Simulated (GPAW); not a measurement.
Computed results, one entry a study.

### Cutoff, mesh and smearing for a 3-layer slab of Ir(111)

The cell holds 3 atoms: 3 Ir. Its edges and angles: a = 2.715 Å, b = 2.715 Å, c = 18.434 Å, α = 90.0°, β = 90.0°, γ = 60.0°. Vacuum lies along c.

```yaml
method: GPAW, PAW setups; slab in vacuum (and 1 further level or step)
program: GPAW 26.7.0
settings_of_one_run: mode pw, cutoff 400 eV, PBE, k mesh (13, 13), fermi-dirac smearing, smearing width 0.1 eV, nbands 140, dipole on, probe 4.8 Å
cost: 10 runs, 9.1 min in all on 1 thread of Intel Xeon Platinum 8259CL at 2.50GHz (Skylake/Cascade Lake), shared host (the runs of this entry)
notes: The slab is only 4.4 Å thick between its outer nuclei, so the values belong to this film more than to the surface of the bulk metal. The in-plane lattice was kept as typed, which isn’t the functional’s own and leaves some strain; spin-orbit coupling and temperature are left out.
work_function_both_faces: 5.38 eV
dipole_along_the_normal: 6.2e-5 e Å, near the numerical noise
```

With plane waves and PBE the work function is 5.38 eV on the upper face and 5.38 eV on the lower. The other smearing (Gaussian of 0.2 eV in place of Fermi-Dirac of 0.1) moves the two faces by -0.0051 and -0.0054 eV on the same mesh; a mesh is converged only for its smearing.

[Logs are printed without paths, hosts, clocks, repeated set-up lines and the standing remarks that a program may print on its own settings, such as how far it seeks lower states.]

[Hosts, paths, dates, database ids (printed as entryN), source tags and the programs' standing remarks are cut or masked in the printed files.]
